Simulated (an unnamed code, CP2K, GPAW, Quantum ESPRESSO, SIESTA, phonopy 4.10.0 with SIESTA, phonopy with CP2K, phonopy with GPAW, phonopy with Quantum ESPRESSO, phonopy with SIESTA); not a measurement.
# AgSnI3 (Pm-3m): modes at Γ in several programs, part 3 of 3

Is this structure of AgSnI3 (Pm-3m) stable at the zone centre, and do the programs agree?

Quantum ESPRESSO 7.5; DFT LDA, scalar-relativistic, plane waves, JTH PAW pseudopotentials (first level; the others are named where they enter).

So far, highest optical zone-centre mode (no LO-TO term) (cm⁻¹): step 5 (from forces to phonons, Quantum ESPRESSO LDA (own cell)) 126; step 7 (from forces to phonons, GPAW LDA) 126; step 10 (force constants by phonopy, CP2K LDA DZVP-MOLOPT-SR-GTH) 123.

The structure was built from a prototype and need not be the compound's stable phase.

## Step 13: Force constants by phonopy, SIESTA LDA DZP

Level of this step: DFT LDA, numerical atomic orbitals (DZP), PseudoDojo norm-conserving pseudopotentials converted to PSML (phonopy 4.10.0 with SIESTA).

The input, phonons.py:

```python
import numpy as np
import phonopy

ph = phonopy.load('phonopy_disp.yaml', produce_fc=False, is_nac=False)
f = np.load('forces.npy')
ph.forces = f - f.mean(axis=1, keepdims=True)
ph.produce_force_constants()
ph.symmetrize_force_constants()
ph.run_qpoints([[0, 0, 0]])
print('THz', np.round(ph.qpoints.frequencies[0], 3))
ph.set_irreps([0, 0, 0], degeneracy_tolerance=0.05)
ph.show_irreps()
```

Launch:

```sh
> python phonons.py
```

What it wrote:

```text
THz [-1.867 -1.867 -1.867 -0.936 -0.936 -0.936 -0.     0.     0.     0.136
  0.136  0.136  4.36   4.36   4.36 ]

-------------------------------
  Irreducible representations
-------------------------------
q-point: [0. 0. 0.]
Point group: m-3m
Point group at q-point: m-3m

Original rotation matrices:

     1         2         3         4         5         6
 --------  --------  --------  --------  --------  --------
  1  0  0  -1  0  0   0 -1  0   0  1  0  -1  0  0   1  0  0
  0  1  0   0 -1  0   1  0  0  -1  0  0   0 -1  0   0  1  0
  0  0  1   0  0 -1   0  0  1   0  0 -1   0  0  1   0  0 -1

     7         8         9        10        11        12
 --------  --------  --------  --------  --------  --------
[...]
13        14        15        16        17        18
 --------  --------  --------  --------  --------  --------
[...]
37        38        39        40        41        42
[...]
43        44        45        46        47        48
[...]
Transformation matrix:

 1.000  0.000  0.000
 0.000  1.000  0.000
[...]
C2        sgd       C3        S6        C4        S4
[...]
C3        S6        C2        sgd       C3        S6
[...]
C4        S4        C3        S6        C4        S4
[...]
C3        S6        C2        sgd       C3        S6
 --------  --------  --------  --------  --------  --------
[...]
C2        sgd       C3        S6        C4        S4
 --------  --------  --------  --------  --------  --------
[...]
0  0 -1   0  0  1   0  0 -1   0  0  1   0  0 -1   0  0  1
  0 -1  0   0  1  0  -1  0  0   1  0  0   0  1  0   0 -1  0

Character table:

  1 (  -1.867): T1u
    ( 3,   0.0) ( 3, 180.0) ( 1,   0.0) ( 1, 180.0) ( 1, 180.0) ( 1,   0.0)
    ( 1,   0.0) ( 1, 180.0) ( 1, 180.0) ( 1,   0.0) ( 1, 180.0) ( 1,   0.0)
    ( 1, 180.0) ( 1,   0.0) ( 1, 180.0) ( 1,   0.0) ( 0,   0.0) ( 0,   0.0)
[...]
4 (  -0.936): T2u
[...]
7 (  -0.000): T1u
[...]
10 (   0.136): T1u
[...]
13 (   4.360): T1u
[...]
( 0,   0.0) ( 0,   0.0) ( 1, 180.0) ( 1,   0.0) ( 0,   0.0) ( 0,   0.0)
    ( 1, 180.0) ( 1,   0.0) ( 0,   0.0) ( 0,   0.0) ( 1,   0.0) ( 1, 180.0)
```

Worked out from the results:

```
highest optical zone-centre mode (no LO-TO term) : 145.4 cm⁻¹
lowest optical zone-centre mode                  : -62.27 cm⁻¹
```

No LO-TO term; unit eigenvectors of the mass-weighted matrix. The modes at Γ (shares of kinetic energy by element, %) (negative means imaginary):

```tsv
mode	frequency (cm⁻¹)	symmetry	Ag %	Sn %	I %
1	-62.3	T1u	73	0	27
2	-62.3	T1u	73	0	27
3	-62.3	T1u	73	0	27
4	-31.2	T2u	0	0	100
5	-31.2	T2u	0	0	100
6	-31.2	T2u	0	0	100
7	0.0	T1u	18	20	63
8	0.0	T1u	18	20	63
9	0.0	T1u	18	20	63
10	4.5	T1u	10	48	42
11	4.5	T1u	10	48	42
12	4.5	T1u	10	48	42
13	145.4	T1u	0	32	68
14	145.4	T1u	0	32	68
15	145.4	T1u	0	32	68
```

Displacements in mode 2 (-62.3 cm⁻¹), the largest set to 1:
```
Ag1 -0.03 -0.55  1.00
Sn2  0.00 -0.02  0.04
I3   0.01  0.22 -0.09
I4   0.01  0.05 -0.40
I5   0.00  0.22 -0.40
```

Displacements in mode 13 (145.4 cm⁻¹), the largest set to 1:
```
Ag1  0.00 -0.01  0.00
Sn2  0.00 -0.73  0.56
I3   0.00 -0.16 -0.76
I4   0.00  1.00  0.12
I5   0.00 -0.16  0.12
```

The highest optical mode goes from 126 cm⁻¹ in the first level to 145 cm⁻¹ in the same cell.

## Step 14: The two compared: Quantum ESPRESSO LDA JTH PAW 40 (own cell) and SIESTA LDA DZP

Worked out from the results:

* root-mean-square difference: 12.32 cm⁻¹
* largest difference: 19.51 cm⁻¹

Optical modes, paired by symmetry label. Frequencies side by side, by row:

```tsv
q (reciprocal lattice)	mode	Quantum ESPRESSO LDA JTH PAW 40 (own cell) (cm⁻¹)	SIESTA LDA DZP (cm⁻¹)
0 0 0	1	-61.02	-62.27
0 0 0	2	-61.02	-62.27
0 0 0	3	-61.02	-62.27
0 0 0	4	-26.66	-31.23
0 0 0	5	-26.66	-31.23
0 0 0	6	-26.66	-31.23
0 0 0	10	18.82	4.52
0 0 0	11	18.82	4.52
0 0 0	12	18.82	4.52
0 0 0	13	125.9	145.4
0 0 0	14	125.9	145.4
0 0 0	15	125.9	145.4
```

The largest difference on the solved modes is 19.5 cm⁻¹, 15 % of the first level's highest frequency, on a mode that goes from 126 to 145 cm⁻¹.

## Step 15: The ladder

Results are set side by side.

Optical modes at the zone centre, no LO-TO term. Levels:

```tsv
level	volume (Å³/atom)	highest (cm⁻¹)	median (cm⁻¹)	lowest optical (cm⁻¹)	imaginary modes
Quantum ESPRESSO LDA JTH PAW 40 (own cell)	39.72	125.9	-3.9	-61	6
GPAW LDA 600	39.72	125.6	-2.5	-60.8	6
CP2K LDA DZVP-MOLOPT-SR-GTH 800	39.72	122.8	-21.6	-63.7	9
SIESTA LDA DZP	39.72	145.4	-13.4	-62.3	6
```

The highest mode spans 122.8 to 145.4 cm⁻¹ over the rows.

## Step 16: Outcome

```json
{
 "space group after relaxation": "Pm-3m",
 "highest and lowest optical mode, Quantum ESPRESSO LDA JTH PAW 40 (own cell)": "126 and -61 cm⁻¹",
 "highest and lowest optical mode, GPAW LDA 600": "126 and -61 cm⁻¹",
 "highest and lowest optical mode, CP2K LDA DZVP-MOLOPT-SR-GTH 800": "123 and -64 cm⁻¹",
 "highest and lowest optical mode, SIESTA LDA DZP": "145 and -62 cm⁻¹",
 "highest optical zone-centre mode (no LO-TO term) (first level)": "125.9 cm⁻¹"
}
```

In words: With Quantum ESPRESSO LDA the optical modes of AgSnI3 at the zone centre run from 61i to 126 cm⁻¹, so the structure is a saddle point at this level. In the first level's cell, GPAW LDA 600 misses Quantum ESPRESSO LDA JTH PAW 40 by 0.87 %, and CP2K LDA DZVP-MOLOPT-SR-GTH 800, the farthest, misses it by 12 % of its highest frequency (root mean square). Of the further levels GPAW LDA 600 and SIESTA LDA DZP stand closest, 10 % apart by the same measure. Imaginary modes count as negative numbers here; near zero a small change of the force constants moves a frequency far, so these shares overstate differences in soft modes and another measure could rank the levels otherwise. Where modes are paired by rank, a crossing of modes can hide larger changes than these shares show. Every level has imaginary modes at the zone centre, so this structure is a saddle point. These are harmonic frequencies at zero temperature: anharmonic shifts and linewidths and thermal expansion are left out. Spin-orbit coupling is left out, which can matter for the heavy elements here. In a metal the frequencies hang on the k mesh and the smearing, most of all near Kohn anomalies. The unnamed code's run uses PAW files made for PBE under another functional. The structure is a hypothetical one, built on a prototype. The electrons are smeared by 0.0999611 and 0.1 eV in the forces, which acts like an electron temperature; in a metal or semimetal, modes can move by several per cent with it and with the k mesh.

Measured cost of this study's runs, whether or not they are used above (LDA, AgSnI3, 5 atoms), on shared hosts:

| program | run | k-mesh | cutoff | basis | supercell | hardware | wall time |
| --- | --- | --- | --- | --- | --- | --- | --- |
| unnamed code | SCF | 4×4×4 | 420 eV | – | – | 4 threads of Arm Neoverse V1 | 2.4 s |

[Host names and launcher messages were left out of these logs when they were recorded.]

[Logs are printed without paths, hosts, clocks, repeated set-up lines and the standing remarks that a program may print on its own settings, such as how far it seeks lower states.]

[Hosts, paths, dates, database ids (printed as entryN), source tags and the programs' standing remarks are cut or masked in the printed files.]
